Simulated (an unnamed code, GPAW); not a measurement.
# Cutoff, mesh and smearing for 2H-TiI2 monolayer, part 2 of 2

Aim: the settings at which the work function of 2H-TiI2 monolayer stops moving. Where a layer proves gapped, the work function hangs on where the smearing puts the Fermi level, and the band edges take its place.

GPAW 26.7.0 and the unnamed code; unnamed-code plane waves; layer without images along its normal, relaxation of atoms and in-plane cell (the session's first sound run).

So far, upper work function (eV): step 3 (plane waves, PBE) 3.37; step 6 (cutoff 700 eV) 3.37; step 9 (k mesh 14×14) 3.38.

### 10. Scheme Fermi-Dirac, smearing 0.01

Smearing changes the occupations near the Fermi level, and with them the level itself. Smearing helps the SCF of a metal converge, but it blurs occupations at band edges near the Fermi level.

run.py

```python
import json
import numpy as np
from ase import Atoms
from gpaw import GPAW, PW

slab = Atoms(
    ['I', 'Ti', 'I'],
    positions=[
        [0.00000, 2.17083, 7.00000],
        [0.00000, -0.00000, 8.80837],
        [0.00000, 2.17083, 10.61675]],
    cell=[[3.75999, 0.0, 0.0], [-1.88, 3.25625, 0.0], [0.0, 0.0, 17.6167]],
    pbc=[True, True, False])

slab.calc = GPAW(mode=PW(400), xc='PBE', kpts={'size': (9, 9, 1), 'gamma': True},
                 occupations={'name': 'fermi-dirac', 'width': 0.01}, nbands='140%',
                 convergence={'density': 1e-05}, maxiter=200,
                 poissonsolver={'dipolelayer': 'xy'},
                 symmetry={'tolerance': 1e-3}, txt='slab.txt')
result = {}
energy = slab.get_potential_energy()
fermi = slab.calc.get_fermi_level()
v = slab.calc.get_electrostatic_potential().mean((0, 1)) - fermi
n = slab.calc.get_pseudo_density().mean((0, 1))
L = slab.cell[2, 2]
z = np.arange(len(v)) * L / len(v)
low, high = slab.positions[:, 2].min(), slab.positions[:, 2].max()
below, above = np.interp([low - 4.8, high + 4.8], z, v)
slopes = [np.interp(x, z, np.gradient(v, z)) for x in (low - 4.8, high + 4.8)]
eps = np.array([[slab.calc.get_eigenvalues(k, s) for k in range(len(slab.calc.get_ibz_k_points()))]
                for s in range(slab.calc.get_number_of_spins())]) - fermi
top, bottom = eps[eps < 0].max(), eps[eps > 0].min()
dipole = slab.get_dipole_moment()[2]
print(f'energy {energy:.4f} eV, Fermi level {fermi:.4f} eV, dipole {dipole:.5f} e A')
print(f'potential 4.8 A off the faces, from the Fermi level: lower {below:.4f} eV, upper {above:.4f} eV')
print(f'slope of the potential there: lower {slopes[0]:.5f}, upper {slopes[1]:.5f} eV/A')
print(f'nearest levels on the mesh: {top:.4f} and {bottom:.4f} eV')
print('magnetic moment', round(slab.get_magnetic_moment(), 3))
result.update(energy=energy, fermi=fermi, dipole=dipole, below=below, above=above, slopes=slopes, edges=[top, bottom],
              z=z.tolist(), v=v.tolist(), n=n.tolist(), positions=slab.positions.tolist(),
              forces=slab.get_forces(apply_constraint=False).tolist(), moments=slab.get_magnetic_moments().tolist())
json.dump(result, open('result.json', 'w'))
```

The run is started by

```sh
$ OMP_NUM_THREADS=1 OPENBLAS_NUM_THREADS=1 python run.py
```

This step gave:

```yaml
levels_nearest_the_fermi_level_on_the_mesh: -0.2082, 0.4733 eV from the Fermi level
upper_work_function: 3.454 eV
lower_work_function: 3.463 eV
upper_ionisation_energy: 3.662 eV
```

The highest filled level lies 0.208 eV under the Fermi level, so the ionisation energy from the upper face is 3.454 + 0.208 = 3.662 eV, against 3.663 eV in the base run.

### 11. All levels side by side

The series side by side:

```tsv
no.	run	upper ionisation energy (eV)
1	pw	3.663
2	cutoff 700	3.663
3	k mesh 14×14	3.706
4	scheme Fermi-Dirac, smearing 0.01	3.662
```

### 12. Without the dipole layer

The dipole layer is taken out and the cell repeats along the normal.

Changes to run.py since step 10:

```diff
@@ -12,8 +12,7 @@
     cell=[[3.75999, 0.0, 0.0], [-1.88, 3.25625, 0.0], [0.0, 0.0, 17.6167]],
-    pbc=[True, True, False])
+    pbc=[True, True, True])
 
 slab.calc = GPAW(mode=PW(400), xc='PBE', kpts={'size': (9, 9, 1), 'gamma': True},
-                 occupations={'name': 'fermi-dirac', 'width': 0.01}, nbands='140%',
+                 occupations={'name': 'fermi-dirac', 'width': 0.05}, nbands='140%',
                  convergence={'density': 1e-05}, maxiter=200,
-                 poissonsolver={'dipolelayer': 'xy'},
                  symmetry={'tolerance': 1e-3}, txt='slab.txt')
```

The run finished with changed settings (dipole = false and pbc_z = true); it serves as a test.

The two runs compared:

```tsv
quantity	this run	sound run	difference
upper work function (eV)	3.3713	3.3678	0.00342
lower work function (eV)	3.3735	3.3769	-0.00342
upper ionisation energy (eV)	3.6659	3.6625	0.00342
```

### 13. Side by side

Results are gathered.

This step: comparison of work functions, dipole (GPAW 26.7.0).

Ladder, by row:

```tsv
step	code	work function, upper (eV)	work function, lower (eV)	dipole (e Å)
pw	GPAW	3.368	3.377	7.61e-4
ecut200	GPAW	3.351	3.36	7.63e-4
ecut300	GPAW	3.362	3.371	7.61e-4
ecut700	GPAW	3.369	3.378	7.61e-4
k3	GPAW	3.308	3.317	7.60e-4
k5	GPAW	3.428	3.437	7.61e-4
k14	GPAW	3.38	3.39	7.61e-4
smear	GPAW	3.454	3.463	7.61e-4
nodip	GPAW	3.371	3.374	7.61e-4
```

### 14. A changed run

One more run, with changed settings.

This step: GPAW, PAW setups; slab in vacuum (GPAW 26.7.0).

Changes to run.py since step 12:

```diff
@@ -12,7 +12,8 @@
     cell=[[3.75999, 0.0, 0.0], [-1.88, 3.25625, 0.0], [0.0, 0.0, 17.6167]],
-    pbc=[True, True, True])
+    pbc=[True, True, False])
 
-slab.calc = GPAW(mode=PW(400), xc='PBE', kpts={'size': (9, 9, 1), 'gamma': True},
+slab.calc = GPAW(mode=PW(400), xc='pbe96', kpts={'size': (9, 9, 1), 'gamma': True},
                  occupations={'name': 'fermi-dirac', 'width': 0.05}, nbands='140%',
-                 convergence={'density': 1e-05}, maxiter=200,
+                 convergence={'density': 1e-05}, maxiter=75,
+                 poissonsolver={'dipolelayer': 'xy'},
                  symmetry={'tolerance': 1e-3}, txt='slab.txt')
```

The input was rejected at the start.

The program's message: “NameError: Unknown functional: pbe96.”

The change that led to it: xc = "pbe96".

### 15. Outcome

| Property | Result |
| --- | --- |
| work function, upper and lower face (Fermi level placed in the gap by the smearing) | 3.368 and 3.377 eV |
| ionisation energy from the upper face (highest filled level on the mesh) | 3.66 eV |
| electron affinity from the upper face (lowest empty Kohn-Sham level on the mesh) | 2.98 eV |
| dipole along the normal | 7.6e-4 e Å |

What this shows: With plane waves and PBE the ionisation energy from the upper face is 3.66 eV and the Kohn-Sham electron affinity 2.98 eV. The levels nearest the Fermi level on the mesh lie 0.682 eV apart, so the slab is gapped there: the smearing puts the Fermi level inside the gap, and from either face the ionisation energy is the work function plus 0.29 eV. Both are Kohn-Sham levels on the mesh, and semilocal gaps are too small, so the affinity tends to come out too large and the ionisation energy too small. Work functions of a gapped slab move with the place of the Fermi level in the gap; over the runs without a planted fault the highest filled level on the mesh lies 3.63 (k3) to 3.89 eV (k5) under the upper vacuum level. With elements this heavy, spin-orbit coupling can move band edges by tenths of an eV. The small printed dipole stands for a step of -11 meV from the lower to the upper face, and the probes find -9.1 meV; values this small are near the numerical noise of both. The layer's cell and atoms come from the relaxation; spin-orbit coupling and temperature are left out.

[Logs are printed without paths, hosts, clocks, repeated set-up lines and the standing remarks that a program may print on its own settings, such as how far it seeks lower states.]

[Hosts, paths, dates, database ids (printed as entryN), source tags and the programs' standing remarks are cut or masked in the printed files.]
